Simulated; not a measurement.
## The 1T-HfTe2 bilayer (AA) between two gates

Aim: screening and gap of the neutral 1T-HfTe2 bilayer (AA) between oppositely charged gates.

Program: an electronic-structure code. Level of theory: plane-wave DFT, PBE-D3(BJ), built-in PAW. Results are calculated unless marked as measured.

### Step 1. The starting structure

The cell holds 6 atoms: 4 Te and 2 Hf. Cell: a = 3.970 Å, b = 3.970 Å, c = 52.786 Å, α = 90.0°, β = 90.0°, γ = 120.0°. Regions: layer 1: 1T-HfTe2, 3 atoms (2 Te and 1 Hf); layer 2: 1T-HfTe2, 3 atoms (2 Te and 1 Hf). Vacuum lies along c.

Structure file:

```cif
data_structure
_symmetry_space_group_name_H-M 'P 1'
_symmetry_Int_Tables_number 1
_cell_length_a 3.9700
_cell_length_b 3.9700
_cell_length_c 52.7863
_cell_angle_alpha 90.000
_cell_angle_beta 90.000
_cell_angle_gamma 120.000
_cell_volume 720.50
loop_
_atom_site_label
_atom_site_type_symbol
_atom_site_fract_x
_atom_site_fract_y
_atom_site_fract_z
_atom_site_occupancy
Te1 Te 0.66667 0.33333 0.39688 1
Hf2 Hf 0.00000 0.00000 0.43281 1
Te3 Te 0.33333 0.66667 0.46874 1
Te4 Te 0.66667 0.33333 0.53126 1
Hf5 Hf 0.00000 0.00000 0.56719 1
Te6 Te 0.33333 0.66667 0.60312 1
```

### Step 2. Relaxing the slab

The starting cell is a guess, so the in-plane lattice and the atoms are relaxed first, with the slab cut off from its images along the normal.

input.yaml reads:

```yaml
crystal:
  lattice:
    - [3.97, 0.0, 0.0]
    - [-1.985, 3.438120853, 0.0]
    - [0.0, 0.0, 52.7862946586]
  atoms:
    - { symbol: Te, position: [0.6666666667, 0.3333333333, 0.3968833224] }
    - { symbol: Hf, position: [0.0, 0.0, 0.4328126043] }
    - { symbol: Te, position: [0.3333333333, 0.6666666667, 0.4687418863] }
    - { symbol: Te, position: [0.6666666667, 0.3333333333, 0.5312581137] }
    - { symbol: Hf, position: [0.0, 0.0, 0.5671873957] }
    - { symbol: Te, position: [0.3333333333, 0.6666666667, 0.6031166776] }
  periodic: [true, true, false]
kpoints:
  mp_grid: { grid: [12, 12, 1] }
hamiltonian:
  xc: pbe
  dispersion: d3bj
scf:
  occupations: { method: fermi_dirac, width: 0.05 }
  convergence: { dr2_threshold: 1.0e-09 }
relax:
  f_tol: 0.004
  max_steps: 90
  cell: {}
output:
  write_potential: true
  write_density: true
  volumetric_format: npy
```

On the command line:

```
$ dft run input.yaml --threads 4 --pin off --max-ram 16384MiB --backend cpu --events-out ev --progress --plain --runs-dir out
```

Numbers of over 12 decimals in the logs are rounded to 6 here.

Log:

```text
Warning: relax.cell: scf.convergence.dr2_threshold = 1e-9 eV is looser than the 1.37539819238e-10 eV advised for a relaxation that steers and ends on the stress (1e-10 eV for each atom of the cell: 6, times the square of relax.cell.stress_2d_tol = 0.05 N/m over 20.9 Å (the atoms' height at the walk's start and 5 Å past either face), 2.394e-2 GPa, over a crystal's default 0.05). What an SCF threshold leaves in a stress goes as its square root, and in the free energy as the threshold itself, and one threshold admits the most on a small cell: [figures from the program's tests cut] Set scf.convergence.dr2_threshold to 1.37539819238e-10 eV or tighter. [rest of the remark cut]
Engine: dft, aarch64-unknown-linux-gnu
Pseudopotentials: kind: paw
Pseudopotential: Te, paw, valence charge 16, recommended cutoff 420 eV (normal), Te.paw
Pseudopotential: Hf, paw, valence charge 26, recommended cutoff 420 eV (normal), Hf.paw
Functional definition: PBE
  parameter kappa = 0.804
  parameter beta = 0.066725
  exchange = pbe_x(kappa = kappa, mu = beta*pi^2/3)
  correlation = pbe_c(beta = beta)
Crystal: 6 atoms, lattice volume = 720.498 Å³
Basis set: ecut = 420 eV, 14241 PW (Γ), exchange–correlation on 54×54×720 points (8 copies of the dense FFT grid, shifted against one another)
Bands: 70, of which v1, the nominal top of the filled ones, is band 58 counted from 1 (57 counted from 0)
Symmetry: 12 space group operations
Space group: P-3m1 (ITA 164), of the structure as read, at distance tolerance 9.0e-5 Å
k-points: 19 of 144
Non-local potential: Te, projectors of the file, l = 0: 2, l = 1: 2, l = 2: 2, l = 3: 2
Non-local potential: Hf, projectors of the file, l = 0: 3, l = 1: 2, l = 2: 2, l = 3: 3
PAW form: soft (Blöchl's): semilocal exchange-correlation on the pseudo side does not see the compensation charge
PAW one-centre angular grid: Te, 590 points (default); XC on 64 Gauss nodes
PAW one-centre angular grid: Hf, 590 points (default); XC on 64 Gauss nodes
Initial density: superposition of atomic densities (neutral atoms: chi_scale 0, normalization atom), corrected by the library's trained network
Initial wavefunctions: pseudopotential atomic-orbital guess
Functional: x = pbe(κ = 0.804, μ = 0.219515), c = pbe(β = 0.066725)
SCF iter   1: F=—  HF=-59369.300544 eV  |F-HF|=—  |Δ(HF+E_count)|=         —  Δρ=8.26e-4  dr2=1.23e-2  ethr=1.77e-3  ⟨swp⟩=11.4  Hψ=6677  notcnv=0  defer=22
preconditioner: auto → LDOS  [metal: Δε(μ)=0.042 eV  Ē_g=11.233 eV  σ=0.050 eV  W_gap=0.21  n_scr=122 (ndim 8)  ℏωp=10.7 eV  f_vac=0.724  D(μ)=1.73/eV (n_scr^D=10)  β→1.0]
SCF iter   2: F=—  HF=-59369.310033 eV  |F-HF|=—  |Δ(HF+E_count)|=   9.49e-3  Δρ=8.94e-4  dr2=3.81e-2  ethr=1.06e-5  ⟨swp⟩=4.0  Hψ=3505  notcnv=0  defer=75
SCF iter   3: F=—  HF=-59369.304258 eV  |F-HF|=—  |Δ(HF+E_count)|=   5.78e-3  Δρ=1.97e-4  dr2=1.22e-3  ethr=1.06e-5  ⟨swp⟩=3.0  Hψ=2512  notcnv=0  defer=75
SCF iter   4: F=—  HF=-59369.304143 eV  |F-HF|=—  |Δ(HF+E_count)|=   1.14e-4  Δρ=6.67e-5  dr2=3.84e-5  ethr=1.05e-6  ⟨swp⟩=3.0  Hψ=2026  notcnv=0  defer=75
SCF iter   5: F=—  HF=-59369.304099 eV  |F-HF|=—  |Δ(HF+E_count)|=   4.43e-5  Δρ=1.78e-5  dr2=8.43e-6  ethr=3.31e-8  ⟨swp⟩=3.5  Hψ=2764  notcnv=0  defer=75
SCF iter   6: F=—  HF=-59369.304167 eV  |F-HF|=—  |Δ(HF+E_count)|=   6.83e-5  Δρ=5.73e-6  dr2=6.01e-7  ethr=7.27e-9  ⟨swp⟩=3.2  Hψ=2710  notcnv=0  defer=75
SCF iter   7: F=—  HF=-59369.304167 eV  |F-HF|=—  |Δ(HF+E_count)|=   7.69e-9  Δρ=2.15e-6  dr2=7.18e-8  ethr=5.18e-10  ⟨swp⟩=2.8  Hψ=2513  notcnv=0  defer=75
SCF iter   8: F=—  HF=-59369.304168 eV  |F-HF|=—  |Δ(HF+E_count)|=   1.25e-7  Δρ=5.89e-7  dr2=3.38e-9  ethr=6.19e-11  ⟨swp⟩=3.1  Hψ=2308  notcnv=0  defer=75
SCF iter   9: F=-59369.304168 eV  HF=-59369.304168 eV  |F-HF|=6.62e-9  |Δ(HF+E_count)|=   1.65e-8  Δρ=2.29e-7  dr2=6.28e-10  ethr=1.00e-12  ⟨swp⟩=11.8  Hψ=9562  notcnv=0
SCF 1 converged in 9 iterations: F = -59369.304168 eV  dr2 = 6.28e-10
  greatest PAW one-centre occupation: 0.998 electrons in one spin orbital (limit 2), on the Hf atom at site 4 (counted from 0), in its partial waves of l = 3
relax step   1: F+E_penalty+E_count = -59369.30416758 eV  Δ(F+E_penalty+E_count) = +0.000e0 eV  max|allowed force component| = 1.091e0 eV/Å  Δτ_max = 0.0000 Å  P = -6.288 N/m  Ω = 720.498 Å³  fix = [c, alpha, beta]  reactions: c -0.000 N/m  (9 SCF iters, accepted)
Crystal: 6 atoms, lattice volume = 707.312 Å³
Basis set: ecut = 420 eV, 14013 PW (Γ), exchange–correlation on 54×54×720 points (8 copies of the dense FFT grid, shifted against one another)
Initial density: handed on by an earlier stage of this run
Initial wavefunctions: those handed on with the density
iter 1 solved again at ethr=4.26e-4 eV; its pass at ethr=3.10e-3 eV (dr2=4.94e-1 eV) is discarded
SCF iter   1: F=—  HF=-59369.611287 eV  |F-HF|=—  |Δ(HF+E_count)|=         —  Δρ=4.63e-3  dr2=4.98e-1  ethr=4.26e-4  ⟨swp⟩=3.9  Hψ=7927  notcnv=0
preconditioner: auto → LDOS  [metal: Δε(μ)=0.049 eV  Ē_g=11.512 eV  σ=0.050 eV  W_gap=0.24  n_scr=110 (ndim 8)  ℏωp=10.8 eV  f_vac=0.731  D(μ)=2.01/eV (n_scr^D=12)  β→1.0]
SCF iter   2: F=—  HF=-59369.616174 eV  |F-HF|=—  |Δ(HF+E_count)|=   4.89e-3  Δρ=3.55e-3  dr2=5.18e-1  ethr=4.26e-4  ⟨swp⟩=6.1  Hψ=3154  notcnv=0  defer=12
SCF iter   3: F=—  HF=-59369.532455 eV  |F-HF|=—  |Δ(HF+E_count)|=   8.37e-2  Δρ=6.54e-4  dr2=1.06e-2  ethr=4.26e-4  ⟨swp⟩=4.1  Hψ=2287  notcnv=0  defer=50
SCF iter   4: F=—  HF=-59369.531189 eV  |F-HF|=—  |Δ(HF+E_count)|=   1.27e-3  Δρ=1.99e-4  dr2=1.81e-4  ethr=9.10e-6  ⟨swp⟩=3.3  Hψ=2356  notcnv=0  defer=56
SCF iter   5: F=—  HF=-59369.531355 eV  |F-HF|=—  |Δ(HF+E_count)|=   1.66e-4  Δρ=9.14e-5  dr2=6.87e-5  ethr=1.56e-7  ⟨swp⟩=3.3  Hψ=2756  notcnv=0  defer=56
SCF iter   6: F=—  HF=-59369.531358 eV  |F-HF|=—  |Δ(HF+E_count)|=   3.16e-6  Δρ=1.84e-5  dr2=2.87e-6  ethr=5.93e-8  ⟨swp⟩=2.9  Hψ=2530  notcnv=0  defer=56
SCF iter   7: F=—  HF=-59369.531410 eV  |F-HF|=—  |Δ(HF+E_count)|=   5.14e-5  Δρ=1.08e-5  dr2=1.96e-6  ethr=2.48e-9  ⟨swp⟩=3.4  Hψ=3014  notcnv=0  defer=56
SCF iter   8: F=—  HF=-59369.531409 eV  |F-HF|=—  |Δ(HF+E_count)|=   2.12e-7  Δρ=3.99e-6  dr2=2.14e-7  ethr=1.69e-9  ⟨swp⟩=3.2  Hψ=2652  notcnv=0  defer=56
SCF iter   9: F=—  HF=-59369.531409 eV  |F-HF|=—  |Δ(HF+E_count)|=   4.24e-8  Δρ=7.25e-7  dr2=3.35e-9  ethr=1.85e-10  ⟨swp⟩=2.9  Hψ=2499  notcnv=0  defer=56
SCF iter  10: F=—  HF=-59369.531409 eV  |F-HF|=—  |Δ(HF+E_count)|=   1.16e-9  Δρ=4.67e-7  dr2=1.65e-9  ethr=1.00e-12  ⟨swp⟩=12.5  Hψ=10223  notcnv=0
[...]
SCF iter   3: F=—  HF=-59369.654324 eV  |F-HF|=—  |Δ(HF+E_count)|=   1.02e-2  Δρ=6.10e-4  dr2=1.03e-2  ethr=4.97e-5  ⟨swp⟩=4.0  Hψ=2828  notcnv=0
SCF iter   4: F=—  HF=-59369.652777 eV  |F-HF|=—  |Δ(HF+E_count)|=   1.55e-3  Δρ=2.29e-4  dr2=3.77e-4  ethr=8.84e-6  ⟨swp⟩=2.6  Hψ=1796  notcnv=0
SCF iter   5: F=—  HF=-59369.652746 eV  |F-HF|=—  |Δ(HF+E_count)|=   3.05e-5  Δρ=7.23e-5  dr2=2.91e-5  ethr=3.25e-7  ⟨swp⟩=3.0  Hψ=2857  notcnv=0
SCF iter   6: F=—  HF=-59369.652731 eV  |F-HF|=—  |Δ(HF+E_count)|=   1.58e-5  Δρ=2.23e-5  dr2=4.90e-6  ethr=2.51e-8  ⟨swp⟩=3.0  Hψ=2983  notcnv=0
SCF iter   7: F=—  HF=-59369.652795 eV  |F-HF|=—  |Δ(HF+E_count)|=   6.39e-5  Δρ=8.93e-6  dr2=5.21e-7  ethr=4.22e-9  ⟨swp⟩=3.2  Hψ=2464  notcnv=0
SCF iter   8: F=—  HF=-59369.652796 eV  |F-HF|=—  |Δ(HF+E_count)|=   1.30e-6  Δρ=2.24e-6  dr2=2.23e-8  ethr=4.49e-10  ⟨swp⟩=2.7  Hψ=2570  notcnv=0
SCF iter   9: F=—  HF=-59369.652796 eV  |F-HF|=—  |Δ(HF+E_count)|=   1.23e-7  Δρ=8.23e-7  dr2=4.19e-9  ethr=1.92e-11  ⟨swp⟩=3.2  Hψ=3145  notcnv=0
SCF iter  10: F=-59369.652796 eV  HF=-59369.652796 eV  |F-HF|=5.60e-9  |Δ(HF+E_count)|=   1.73e-8  Δρ=2.83e-7  dr2=7.17e-10  ethr=1.00e-12  ⟨swp⟩=12.1  Hψ=9857  notcnv=0
SCF 3 converged in 10 iterations: F = -59369.652796 eV  dr2 = 7.17e-10
relax step   3: F+E_penalty+E_count = -59369.65279602 eV  Δ(F+E_penalty+E_count) = -1.214e-1 eV  max|allowed force component| = 6.454e-2 eV/Å  Δτ_max = 0.1917 Å  P = -0.893 N/m  Ω = 701.506 Å³  energy of the carried Pulay correction = +8.312e-4 eV  fix = [c, alpha, beta]  reactions: c -0.000 N/m  (10 SCF iters, accepted)
[...]
relax step   4: F+E_penalty+E_count = -59369.65462484 eV  Δ(F+E_penalty+E_count) = -1.829e-3 eV  max|allowed force component| = 1.828e-1 eV/Å  Δτ_max = 0.1907 Å  P = -0.013 N/m  Ω = 693.880 Å³  energy of the carried Pulay correction = +1.171e-3 eV  fix = [c, alpha, beta]  reactions: c -0.000 N/m  (11 SCF iters, accepted)
[...]
relax step   5: F+E_penalty+E_count = -59369.66768128 eV  Δ(F+E_penalty+E_count) = -1.306e-2 eV  max|allowed force component| = 2.361e-2 eV/Å  Δτ_max = 0.1177 Å  P = -0.103 N/m  Ω = 695.251 Å³  energy of the carried Pulay correction = +1.110e-3 eV  fix = [c, alpha, beta]  reactions: c -0.000 N/m  (9 SCF iters, accepted)
[...]
relax step   6: F+E_penalty+E_count = -59369.66871974 eV  Δ(F+E_penalty+E_count) = -1.038e-3 eV  max|allowed force component| = 8.896e-3 eV/Å  Δτ_max = 0.0199 Å  P = -0.029 N/m  Ω = 694.267 Å³  energy of the carried Pulay correction = +1.154e-3 eV  fix = [c, alpha, beta]  reactions: c -0.000 N/m  (8 SCF iters, accepted)
[...]
relax step   7: F+E_penalty+E_count = -59369.66881105 eV  Δ(F+E_penalty+E_count) = -9.131e-5 eV  max|allowed force component| = 2.409e-3 eV/Å  Δτ_max = 0.0056 Å  P = +0.003 N/m  Ω = 693.792 Å³  energy of the carried Pulay correction = +1.175e-3 eV  fix = [c, alpha, beta]  reactions: c +0.000 N/m  (8 SCF iters, accepted)
Initial wavefunctions: pseudopotential atomic-orbital guess (no wavefunctions were taken with the density)
iter 1 solved again at ethr=2.28e-7 eV; its pass at ethr=3.10e-3 eV (dr2=2.65e-4 eV) is discarded
SCF iter   1: F=—  HF=-59369.667537 eV  |F-HF|=—  |Δ(HF+E_count)|=         —  Δρ=1.90e-5  dr2=3.54e-7  ethr=2.28e-7  ⟨swp⟩=6.8  Hψ=12256  notcnv=0
preconditioner: auto → LDOS  [metal: Δε(μ)=0.025 eV  Ē_g=11.445 eV  σ=0.050 eV  W_gap=0.12  n_scr=112 (ndim 8)  ℏωp=10.9 eV  f_vac=0.736  D(μ)=1.60/eV (n_scr^D=10)  β→1.0]
SCF iter   2: F=—  HF=-59369.667562 eV  |F-HF|=—  |Δ(HF+E_count)|=   2.48e-5  Δρ=1.68e-5  dr2=1.62e-6  ethr=3.05e-10  ⟨swp⟩=5.0  Hψ=4523  notcnv=0
SCF iter   3: F=—  HF=-59369.667559 eV  |F-HF|=—  |Δ(HF+E_count)|=   2.94e-6  Δρ=5.60e-6  dr2=4.37e-7  ethr=3.05e-10  ⟨swp⟩=3.4  Hψ=3164  notcnv=0
SCF iter   4: F=—  HF=-59369.667559 eV  |F-HF|=—  |Δ(HF+E_count)|=   8.49e-8  Δρ=1.07e-6  dr2=3.02e-8  ethr=3.05e-10  ⟨swp⟩=2.9  Hψ=2997  notcnv=0
SCF iter   5: F=-59369.667559 eV  HF=-59369.667559 eV  |F-HF|=2.12e-9  |Δ(HF+E_count)|=   4.26e-9  Δρ=3.21e-7  dr2=8.38e-10  ethr=1.00e-12  ⟨swp⟩=16.5  Hψ=12601  notcnv=0
SCF 8 converged in 5 iterations: F = -59369.667559 eV  dr2 = 8.38e-10
relax step   8: F+E_penalty+E_count = -59369.66755917 eV  Δ(F+E_penalty+E_count) = +1.252e-3 eV  max|allowed force component| = 2.259e-3 eV/Å  Δτ_max = 0.0000 Å  P = +0.004 N/m  Ω = 693.792 Å³  fix = [c, alpha, beta]  reactions: c +0.000 N/m  stress off target by 4.12e-3 N/m on what of the cell is left free  SCF on the basis re-selected at this cell (its energy is not comparable with the rows above)  (5 SCF iters)
basis re-selected at this cell: Δ(F+E_penalty+E_count) = +1.252e-3 eV, ΔP = +0.001 N/m vs the last step (what re-selecting the basis moved, of the pressure what is left beyond the Pulay correction that the steps carried, after the strain that the cell walked since its last selection, with what the two solves' SCF thresholds leave and, on support functions, any second-order correction that the steps lacked; it is no m [...]
SCF converged after 5 iterations
Free energy (F): -59369.667559 eV
Harris-Foulkes:  -59369.667559 eV  (|F-HF|=2.12e-9)
Internal energy: -59369.654915 eV  (E = F + TS)
E sigma→0 (E₀):  -59369.661237 eV
Entropy (-TS):   -0.012644 eV (-2.107 meV/atom)
Fermi energy:    -4.737076 eV
--- Per-component energies (eV) ---
  E_band       = -3141.075881
  E_kinetic    = 1565.405329
  E_local      = -856896.994259  (includes V_loc(G=0)·N_el)
  E_nonlocal   = -3728.906112
  E_hartree    = 427768.826690
  E_xc         = -1096.368178
  E_vxc        = -947.941766  (∫ρ·V_xc dr)
  E_paw        = -32503.399466  (= ΣΔE_a)
  E_vpaw       = 1329.721274  (= ΣTr[D̂ρ^β])
  E_aug_tail   = -0.000802  (compensation charges beyond the density's cutoff)
  E_ewald      = 405524.035646
  E_disp       = -2.253762  (pairwise vdW)
  E_smearing   = -0.012644  (= −TS)
  E_closure    = 0.000000  (closes the sum)
  Σ components = -59369.667559   (vs F -59369.667559, Δ=0.00e0)
--- Forces (eV/Å), atoms counted from 1 ---
  atom   1  Te     0.00000000    -0.00000000     0.00225937
  atom   2  Hf    -0.00000000     0.00000000    -0.00090830
  atom   3  Te    -0.00000000     0.00000000     0.00019220
  atom   4  Te     0.00000000    -0.00000000    -0.00019220
  atom   5  Hf     0.00000000    -0.00000000     0.00090830
  atom   6  Te    -0.00000000     0.00000000    -0.00225937
  max |Σ_I F_I| component: 2.31e-18 eV/Å
--- 2D stress c σ (N/m, compression-positive) ---
        0.004125      -0.000000       0.000000
       -0.000000       0.004125       0.000000
        0.000000       0.000000       0.000000
  P = ½ c Tr σ = 0.0041 N/m
--- Band table (eV; the first three rows and the last of 19) ---
  k-point 0: bands = [... 54 lower, -4.3576, -4.3576, -4.1904, -4.1904, -3.8954, -3.7326, -3.7326, -3.7173, ... 8 higher]
  k-point 1: bands = [... 54 lower, -5.1485, -5.0270, -4.7508, -4.5931, -3.8882, -3.7166, -3.3783, -3.3498, ... 8 higher]
  k-point 2: bands = [... 54 lower, -6.0855, -5.3573, -5.2521, -5.0822, -4.0823, -3.9443, -3.0901, -2.8988, ... 8 higher]
  k-point 18: bands = [... 54 lower, -7.1111, -7.1111, -6.8396, -6.8396, -3.0559, -2.9915, -2.8425, -2.8425, ... 8 higher]
  the weakly bound empty levels are not read free of the cell's end (no_gap_told)
--- Relaxed structure (7 steps of the walk, 7 accepted, 1 SCFs on fresh bases) ---
  F+E_penalty+E_count = -59369.66755917 eV   max|allowed force component| = 2.259e-3 eV/Å   (the final SCF, on the basis selected at the relaxed cell)
  cell:  # Å, volume = 693.7917 Å³
    - [3.895728, 0, 0]
    - [-1.947864, 3.373799, 0]
    - [0, 0, 52.7862946586]
  atoms:
    - { symbol: Te, position: [0.666667, 0.333333, 0.403227] }
    - { symbol: Hf, position: [4.461497742202052e-18, 0, 0.437346] }
    - { symbol: Te, position: [0.333333, 0.666667, 0.471240] }
    - { symbol: Te, position: [0.666667, 0.333333, 0.528760] }
    - { symbol: Hf, position: [-4.46149774220205e-18, 0, 0.562654] }
    - { symbol: Te, position: [0.333333, 0.666667, 0.596773] }
```

Elapsed: 2.3 min, on 4 threads of Arm Neoverse V1, shared host; peak memory 1.8 GiB; 9.1 min of CPU time.

Relaxation path:

```csv
step,energy less that of the first step (eV),largest force component (eV/Å),volume (Å³)
1,0.0000,1.0913,720.50
2,-0.2272,0.6849,707.31
3,-0.3486,0.0645,701.51
4,-0.3505,0.1828,693.88
5,-0.3635,0.0236,695.25
6,-0.3646,0.0089,694.27
7,-0.3646,0.0024,693.79
8*,-0.3634,0.0023,693.79
```

Relaxation steps marked * repeat the geometry before them on a plane-wave basis chosen anew for their cell, so energy and pressure can jump there.

The run keeps the 12 symmetry operations that it works with, so distortions that break them were not tested.

```csv
cell as run,before,after,change
a (Å),3.970,3.896,-1.9 %
b (Å),3.970,3.896,-1.9 %
```

The atoms that moved most (Å, along periodic axes as changes of fractional coordinates times the final cell, across vacuum about the mean position):

```csv
atom,dx,dy,dz,length
Te1,0.000,0.000,0.335,0.335
Te6,0.000,0.000,-0.335,0.335
Hf5,0.000,0.000,-0.239,0.239
Hf2,0.000,0.000,0.239,0.239
Te3,0.000,0.000,0.132,0.132
Te4,0.000,0.000,-0.132,0.132
```

Final coordinates:

```xyz
6
Lattice="3.8957 0.0000 0.0000 -1.9479 3.3738 0.0000 0.0000 0.0000 52.7863" Properties=species:S:1:pos:R:3
Te    1.9479    1.1246   21.2849
Hf    0.0000    0.0000   23.0859
Te    0.0000    2.2492   24.8750
Te    1.9479    1.1246   27.9113
Hf    0.0000    0.0000   29.7004
Te    0.0000    2.2492   31.5014
```

Numbers from this step:

| Item | Value |
| --- | --- |
| energy at zero smearing | -59369.6612 eV |

The lattice constant a goes from 3.970 to 3.896 Å.

(Part 1 of 3 ends here.)

[Logs are printed without paths, hosts, clocks, repeated set-up lines and the standing remarks that a program may print on its own settings, such as how far it seeks lower states.]

[Hosts, paths, dates, database ids (printed as entryN), source tags and the programs' standing remarks are cut or masked in the printed files.]

[Maps of the electrostatic potential energy from the program leave out the sawtooth potential of an applied field or a dipole correction, so their vacuum need not be flat; planar profiles and work functions include it.]
